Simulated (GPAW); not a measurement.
# Calculated records

Some values are withheld and marked by numbers in brackets.

**1T-ZrSSe monolayer in an electric field**

The cell holds 3 atoms: 1 Se, 1 Zr and 1 S. Cell: a = 3.737 Å, b = 3.737 Å, c = 19.025 Å, α = 90.0°, β = 90.0°, γ = 120.0°. Vacuum lies along c.

```
method                                                                              : GPAW, PAW setups; slab in vacuum (and 2 further levels or steps)
program                                                                             : GPAW 26.7.0
settings of one run                                                                 : mode pw, cutoff 400 eV, PBE, k mesh (9, 9), fermi-dirac smearing, smearing width 0.05 eV, nbands 160, dipole on, probe 5.8 Å, vac 8 Å
cost                                                                                : 10 runs, 25 min in all on 1 thread of Arm Neoverse V1, shared host (the runs of this entry)
notes                                                                               : The layer’s cell and atoms come from the relaxation; spin-orbit coupling and temperature are left out.
work function, upper and lower face (Fermi level placed in the gap by the smearing) : 5.498 and 5.544 eV
ionisation energy from the upper face (highest filled level on the mesh)            : 5.84 eV
electron affinity from the upper face (lowest empty Kohn-Sham level on the mesh)    : 5.09 eV
dipole along the normal                                                             : 0.00313 e Å
induced dipole per field                                                            : [1]
out-of-plane polarisability per area, α/(ε0 A)                                      : 4.96 Å
```

Q: Give the missing entries.

[1] induced dipole per field (1T-ZrSSe monolayer): 0.331 e Å per V/Å. The field induces 0.331 e Å per V/Å, a polarisable thickness α/(ε0 A) of 4.96 Å beside 3.02 Å between the outermost nuclei. A perfect conductor would give the distance between its two image planes; a dielectric of thickness t gives t(1 - 1/ε).

[Logs are printed without paths, hosts, clocks, repeated set-up lines and the standing remarks that a program may print on its own settings, such as how far it seeks lower states.]

[Hosts, paths, dates, database ids (printed as entryN), source tags and the programs' standing remarks are cut or masked in the printed files.]
